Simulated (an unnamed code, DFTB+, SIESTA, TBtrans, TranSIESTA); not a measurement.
# 1,5-pentanedithiolate between two Au chains: electron transport, part 2 of 5

Which level of theory is enough for the transmission of 1,5-pentanedithiolate between two Au chains? The current runs along the third cell vector; the first and last atoms are layers of the leads.

SIESTA 5.4.2, TranSIESTA 5.4.2, TBtrans 5.4.2, the unnamed code and DFTB+ 25.1; PBE, numerical atomic orbitals (DZP), PseudoDojo norm-conserving files converted to PSML; other levels are named step by step (the session's first sound run).

So far. Step 2 (Bulk run of the lead): SIESTA lists orbital radii in bohr. The longest on the lead's atoms, 6.13 bohr, is 3.24 Å, so two such orbitals overlap up to 6.49 Å; the nearest atoms of layers two apart are 10.40 Å apart. The projectors of the pseudopotentials let the Hamiltonian reach a little farther than the overlap.

**3. The junction at zero bias, case PBE, DZP**

This step: PBE, numerical atomic orbitals (DZP), PseudoDojo norm-conserving files converted to PSML; open system by non-equilibrium Green functions (TranSIESTA 5.4.2).

Now the junction itself. A periodic cycle gives a start, then the density is found from Green functions with open boundaries, summed on a complex contour that starts below the deepest valence shell.

Contents of DEV.fdf:

```
SystemLabel DEV
NumberOfAtoms 27
NumberOfSpecies 4
%block ChemicalSpeciesLabel
  1 79 Au
  2 16 S
  3 1 H
  4 6 C
%endblock ChemicalSpeciesLabel
LatticeConstant 1.0 Ang
%block LatticeVectors
  11.752505 0.000000 0.000000
  0.000000 11.989655 0.000000
  0.000000 0.000000 33.564939
%endblock LatticeVectors
AtomicCoordinatesFormat Ang
%block AtomicCoordinatesAndAtomicSpecies
  5.876252 5.994828 1.300000 1
  5.876252 5.994828 3.900000 1
  5.876252 5.994828 6.500000 1
  5.876252 5.994828 9.100000 1
  5.876252 5.994828 11.700000 1
  6.825613 4.129603 12.768715 2
  8.499092 5.021763 14.237121 3
  8.498866 3.250012 14.241977 3
  7.856367 4.136018 14.263081 4
  6.987119 4.138082 15.517718 4
  6.338712 5.023326 15.525657 3
  6.335938 3.254854 15.525947 3
  8.502505 5.019172 16.782469 3
  7.850400 4.137176 16.782471 4
  8.500531 3.253722 16.782472 3
  6.335930 3.254866 18.038993 3
  6.338723 5.023339 18.039288 3
  6.987121 4.138088 18.047224 4
  7.856369 4.136012 19.301861 4
  8.498860 3.250000 19.322961 3
  8.499102 5.021750 19.327824 3
  6.825617 4.129602 20.796228 2
  5.876252 5.994828 21.864939 1
  5.876252 5.994828 24.464939 1
  5.876252 5.994828 27.064939 1
  5.876252 5.994828 29.664939 1
  5.876252 5.994828 32.264939 1
%endblock AtomicCoordinatesAndAtomicSpecies
XC.Functional GGA
XC.Authors PBE
PAO.BasisSize DZP
PAO.EnergyShift 0.01 Ry
PAO.SplitNorm 0.15
Mesh.Cutoff 300 Ry
ElectronicTemperature 300 K
Spin non-polarized
MaxSCFIterations 200
SCF.MustConverge true
SCF.DM.Tolerance 0.002
SCF.H.Tolerance 0.03 eV
TS.SCF.DM.Tolerance 0.0001
TS.SCF.H.Tolerance 2.205e-04 Ry
SCF.Mixer.Method Pulay
SCF.Mixer.Weight 0.1
SCF.Mixer.History 10
WriteMullikenPop 1
%block kgrid.MonkhorstPack
  1 0 0 0.0
  0 1 0 0.0
  0 0 5 0.0
%endblock kgrid.MonkhorstPack
%block TS.Elecs
  Left
  Right
%endblock TS.Elecs
%block TS.Elec.Left
  HS ELEC.TSHS
  chemical-potential Left
  semi-inf-direction -A3
  electrode-position 1
  bulk true
  Eta 0.0001 eV
  Out-of-core true
  tbt.Out-of-core false
%endblock TS.Elec.Left
%block TS.Elec.Right
  HS ELEC.TSHS
  chemical-potential Right
  semi-inf-direction +A3
  electrode-position end -1
  bulk true
  Eta 0.0001 eV
  Out-of-core true
  tbt.Out-of-core false
%endblock TS.Elec.Right
%block TS.ChemPots
  Left
  Right
%endblock TS.ChemPots
%block TS.ChemPot.Left
  mu V/2
  contour.eq
    begin
      C-Left
      T-Left
    end
%endblock TS.ChemPot.Left
%block TS.Contour.C-Left
  part circle
  from -130.0 eV + V/2 to -10 kT + V/2
  points 40
  method g-legendre
%endblock TS.Contour.C-Left
%block TS.Contour.T-Left
  part tail
  from prev to inf
  points 10
  method g-fermi
%endblock TS.Contour.T-Left
%block TS.ChemPot.Right
  mu -V/2
  contour.eq
    begin
      C-Right
      T-Right
    end
%endblock TS.ChemPot.Right
%block TS.Contour.C-Right
  part circle
  from -130.0 eV - V/2 to -10 kT - V/2
  points 40
  method g-legendre
%endblock TS.Contour.C-Right
%block TS.Contour.T-Right
  part tail
  from prev to inf
  points 10
  method g-fermi
%endblock TS.Contour.T-Right
TS.Elecs.Neglect.Principal true
TS.Contours.Eq.Pole 2.5 eV
%block TS.Contours.nEq
  neq
%endblock TS.Contours.nEq
%block TS.Contour.nEq.neq
  part line
  from -|V|/2 - 5 kT to |V|/2 + 5 kT
  delta 0.02 eV
  method mid-rule
%endblock TS.Contour.nEq.neq
Diag.ParallelOverK true
SaveElectrostaticPotential true
DM.UseSaveDM true
SolutionMethod transiesta
TS.Voltage 0 eV
TS.SCF.dQ.Converge false
TS.Contours.nEq.Eta 0.005 eV
```

Launch:

```
OMP_NUM_THREADS=1 siesta DEV.fdf > dzp.scf0.out
```

Output:

```text
[set-up: chosen lines alone; mixer, timer, moment and ruler lines and repeats of a warning are left out throughout]
                           *  WELCOME TO SIESTA  *
reinit: Reading from file DEV.fdf
reinit: System Label: DEV
Semicore shell(s) with  8 electrons included in the valence for Au
# WARNING: This information might be incomplete!
siesta: System type = chain
initatomlists: Number of atoms, orbitals, and projectors:     27   331   376
redata: Spin configuration                          = none
redata: Mesh Cutoff                                 =   300.0000 Ry
redata: Max. number of SCF Iter                     =      200
Total number of electrons:   232.000000
siesta: k-grid: Number of k-points = 3
ts: Voltage                                         =    0.0000 Volts
ts: Electronic temperature                          =  300.000000 K
ts: Solution method                                 =    BTD
ts:           >> Electrodes <<
ts: >> Left
ts:   Semi-infinite direction for electrode         = negative wrt. E3
ts:   Chemical shift                                =    0.000000 eV
ts:   Electronic temperature                        =  300.000000 K
ts:   Bulk H, S in electrode region                 =    T
ts: >> Right
ts:   Semi-infinite direction for electrode         = positive wrt. E3
ts:   Chemical shift                                =    0.000000 eV
ts:   Electronic temperature                        =  300.000000 K
ts:   Bulk H, S in electrode region                 =    T
ts:            >> Residual contour <<
ts:    Number of poles                              =   16
ts:          >> Equilibrium contour <<
 Left principal cell is perfect!
 Right principal cell is perfect!
Attempting to read DM, EDM from TSDE file... Failed...
Attempting to read DM from file... Failed...
transiesta: Initialization run using siesta
InitMesh: MESH = 128 x 128 x 360 = 5898240
InitMesh: Mesh cutoff (required, used) =   300.000   314.999 Ry
[...]
iscf     Eharris(eV)        E_KS(eV)     FreeEng(eV)     dDmax    Ef(eV) dHmax(eV)
   scf:    1   -41600.532526   -41774.358915   -41774.364155  2.866758 -1.293023 22.808320
   scf:    2   -41840.367289   -41823.466703   -41823.504066  0.804576 -2.452669 29.110682
   scf:    3   -41809.585164   -41835.214094   -41835.224812  0.410511 -3.239650 18.844994
   scf:    4   -41776.110897   -41842.034778   -41842.062034  0.697292 -4.016264 23.787719
   scf:    5   -41814.290010   -41828.941014   -41828.949710  0.224064 -3.820165 29.426472
   scf:    6   -41867.587434   -41865.340807   -41865.369805  0.802354 -5.046011  4.147863
   scf:    7   -41857.621325   -41862.889882   -41862.921579  0.211574 -4.976684  8.691406
   scf:    8   -41863.771409   -41865.909977   -41865.938782  0.280533 -5.293687  2.361519
   scf:    9   -41865.396183   -41865.747946   -41865.796013  0.062644 -5.299118  3.431194
   scf:   10   -41866.139255   -41865.968218   -41866.008950  0.043026 -5.277865  2.729763
   scf:   11   -41866.062136   -41866.296755   -41866.326830  0.101800 -5.201715  1.113319
   scf:   12   -41866.319996   -41866.326835   -41866.365385  0.050741 -5.214457  0.756190
   scf:   13   -41866.325591   -41866.339126   -41866.384669  0.016394 -5.222282  0.308285
   scf:   14   -41866.349603   -41866.345732   -41866.388599  0.010496 -5.222278  0.236012
   scf:   15   -41866.353088   -41866.350466   -41866.393381  0.006731 -5.226905  0.075658
   scf:   16   -41866.350978   -41866.351031   -41866.393986  0.003230 -5.231630  0.044334
   scf:   17   -41866.349565   -41866.350454   -41866.393927  0.003562 -5.233349  0.047143
   scf:   18   -41866.351523   -41866.351119   -41866.394165  0.003469 -5.234858  0.005568
   scf:   19   -41866.350965   -41866.351044   -41866.394168  0.000432 -5.234788  0.007001
SCF Convergence by DM+H criterion
max |DM_out - DM_in|         :     0.0004319140
max |H_out - H_in|      (eV) :     0.0070011777
SCF cycle converged after 19 iterations
[...]
*  WELCOME TO TRANSIESTA  *
[...]
transiesta: Charge distribution, target =    232.00000
Total charge                  [Q]  :    232.00000
Device                        [D]  :    117.47117
Left                          [E1] :    56.59704
Left                 / device [C1] :     0.45348
Right                         [E2] :    56.59704
Right                / device [C2] :     0.45348
Other                         [O]  :      0.42778
Excess charge                [dQ]  :  2.27374E-13
ts-q:         D        E1        C1        E2        C2         dQ
ts-q:   117.734    56.597     0.457    56.597     0.457  0.270E+00
[...]
iscf     Eharris(eV)        E_KS(eV)     FreeEng(eV)     dDmax    Ef(eV) dHmax(eV)
ts-scf:    1   -49264.025046   -49263.161628   -49263.161628  0.060999 -5.234788  1.269429
ts-q:   116.702    56.597     0.452    56.597     0.452 -0.772E+00
ts-scf:    2   -49247.172679   -49256.774383   -49256.774383  0.196677 -5.234788  4.972828
ts-q:   117.570    56.597     0.455    56.597     0.455  0.103E+00
ts-scf:    3   -49266.703583   -49262.350804   -49262.350804  0.176972 -5.234788  0.485948
ts-q:   117.504    56.597     0.455    56.597     0.455  0.353E-01
ts-scf:    4   -49261.679030   -49262.026235   -49262.026235  0.010132 -5.234788  0.119690
ts-q:   117.465    56.597     0.455    56.597     0.455 -0.278E-02
ts-scf:    5   -49261.742875   -49261.891650   -49261.891650  0.007481 -5.234788  0.140607
ts-q:   117.468    56.597     0.455    56.597     0.455  0.947E-03
ts-scf:    6   -49261.941805   -49261.916211   -49261.916211  0.001209 -5.234788  0.107951
ts-q:   117.481    56.597     0.455    56.597     0.455  0.139E-01
ts-scf:    7   -49262.062271   -49261.987692   -49261.987692  0.003049 -5.234788  0.009644
ts-q:   117.481    56.597     0.455    56.597     0.455  0.136E-01
ts-scf:    8   -49261.997055   -49261.992429   -49261.992429  0.000628 -5.234788  0.023849
ts-q:   117.484    56.597     0.455    56.597     0.455  0.164E-01
ts-scf:    9   -49262.029108   -49262.010403   -49262.010403  0.000855 -5.234788  0.002464
ts-q:   117.483    56.597     0.455    56.597     0.455  0.155E-01
ts-scf:   10   -49262.000429   -49262.005546   -49262.005546  0.000237 -5.234788  0.002662
ts-q:   117.483    56.597     0.455    56.597     0.455  0.158E-01
ts-scf:   11   -49262.010283   -49262.007865   -49262.007865  0.000171 -5.234788  0.000461
ts-q:   117.484    56.597     0.455    56.597     0.455  0.160E-01
ts-scf:   12   -49262.010300   -49262.009056   -49262.009056  0.000038 -5.234788  0.000880
SCF Convergence by DM+H criterion
max |DM_out - DM_in|         :     0.0000381497
max |H_out - H_in|      (eV) :     0.0008803988
     Q(TS) - Q(dev)          :     0.0160429261
SCF cycle converged after 12 iterations
[...]
siesta: E_KS(eV) =           -41866.1626
[...]
Max    1.075281    constrained
[...]
Max    1.075281    constrained
[...]
transiesta: Charge distribution, target =    232.00000
Total charge                  [Q]  :    232.01604
Device                        [D]  :    117.48357
Left                          [E1] :    56.59704
Left                 / device [C1] :     0.45531
Right                         [E2] :    56.59704
Right                / device [C2] :     0.45531
Other                         [O]  :      0.42778
Excess charge                [dQ]  :  1.60429E-02
[...]
siesta: Final energy (eV):
siesta:  Band Struct. =   -7002.183174
siesta:       Kinetic =   12569.879919
siesta:       Hartree =   36508.941274
siesta:         Edftu =       0.000000
siesta:       Eso     =       0.000000
siesta:    Ext. field =       0.000000
siesta:         Exch. =   -7197.818410
siesta:         Corr. =    -449.308447
siesta:     Bulk bias =       0.000000
siesta:   Exch.-corr. =   -7647.126857
siesta:  Ion-electron =  -86899.075548
siesta:       Ion-ion =    3601.218603
siesta:       Ekinion =       0.000000
siesta: D3 dispersion =       0.000000
siesta:         Total =  -41866.162609
ts:         E-dN  =       0.000000
ts:     Band Stru =   -3137.775114
ts:       Kinetic =    5578.464829
ts:      Ion-elec =  -87303.506907
ts:         Total =  -49262.009056
siesta:         Fermi =      -5.234788
siesta: Atomic forces (eV/Ang):
siesta:      1    0.019601   -0.030015    0.109365
siesta:      2   -0.068181    0.059892   -0.119014
siesta:      3   -0.009601    0.074701    0.133417
siesta:      4    0.166117   -0.143095    0.004255
siesta:      5    0.611539   -0.603739    0.484337
siesta:      6   -0.677812   -0.314120   -1.075275
siesta:      7    0.592883    0.566638    0.056948
siesta:      8    0.420713   -0.658735   -0.350975
siesta:      9   -1.021544    1.046775   -0.071841
siesta:     10    0.763458    0.026715    0.271422
siesta:     11   -0.465046    0.524924   -0.132200
siesta:     12   -0.484187   -0.518093   -0.109217
siesta:     13    0.511758    0.571298   -0.000004
siesta:     14   -0.743181   -0.048076   -0.000018
siesta:     15    0.531173   -0.585378    0.000002
siesta:     16   -0.484170   -0.518058    0.109222
siesta:     17   -0.465037    0.524919    0.132199
siesta:     18    0.763411    0.026680   -0.271403
siesta:     19   -1.021558    1.046764    0.071829
siesta:     20    0.420703   -0.658741    0.350979
siesta:     21    0.592910    0.566660   -0.056949
siesta:     22   -0.677816   -0.314130    1.075281
siesta:     23    0.611542   -0.603739   -0.484339
siesta:     24    0.166117   -0.143094   -0.004241
siesta:     25   -0.009598    0.074699   -0.133419
siesta:     26   -0.068184    0.059894    0.119013
siesta:     27    0.019599   -0.030013   -0.109375
siesta: ----------------------------------------
siesta:    Tot   -0.004395    0.001535   -0.000001
[...]
WARNING: BASIS_ENTHALPY and BASIS_HARRIS_ENTHALPY files are deprecated. They will be removed in future releases.
[...]
Mulliken Atomic Populations:
Atom #   charge [q] valence [e]  Species
     1    -0.007352   19.007352  Au
     2    -0.006546   19.006546  Au
     3    -0.024686   19.024686  Au
     4    -0.072761   19.072761  Au
     5     0.091218   18.908782  Au
     6    -0.083977    6.083977  S
     7    -0.170154    1.170154  H
     8    -0.164052    1.164052  H
     9     0.408072    3.591928  C
    10     0.391070    3.608930  C
    11    -0.187995    1.187995  H
    12    -0.185712    1.185712  H
    13    -0.184373    1.184373  H
    14     0.379354    3.620646  C
    15    -0.185275    1.185275  H
    16    -0.185712    1.185712  H
    17    -0.187995    1.187995  H
    18     0.391070    3.608930  C
    19     0.408072    3.591928  C
    20    -0.164052    1.164052  H
    21    -0.170154    1.170154  H
    22    -0.083977    6.083977  S
    23     0.091218   18.908782  Au
    24    -0.072763   19.072763  Au
    25    -0.024686   19.024686  Au
    26    -0.006539   19.006539  Au
    27    -0.007355   19.007355  Au
--------------------
 Total    -0.016043
[...]
dhscf: Vacuum level (max, mean) =    0.090240   -0.202825 eV
[...]
InitMesh               1       0.160       0.160     0.06
[...]
Job completed
Job completed
```

This step gave:

| Quantity | Value |
| --- | --- |
| orbitals | 331 |
| excess charge of the open region | 0.016 e |

The open region is not held to a fixed charge; it ends 0.016 electron over neutrality, which is small. The largest force on an atom between the electrode layers and over 3 Å from them is 1.5 eV/Å, so this geometry lies well off its minimum at this level.

(Part 2 of 5 ends here.)

[Logs are printed without paths, hosts, clocks, repeated set-up lines and the standing remarks that a program may print on its own settings, such as how far it seeks lower states.]

[Hosts, paths, dates, database ids (printed as entryN), source tags and the programs' standing remarks are cut or masked in the printed files.]

[The hand estimate by Mott's formula is printed only where it lies within 25 % of the full integral.]
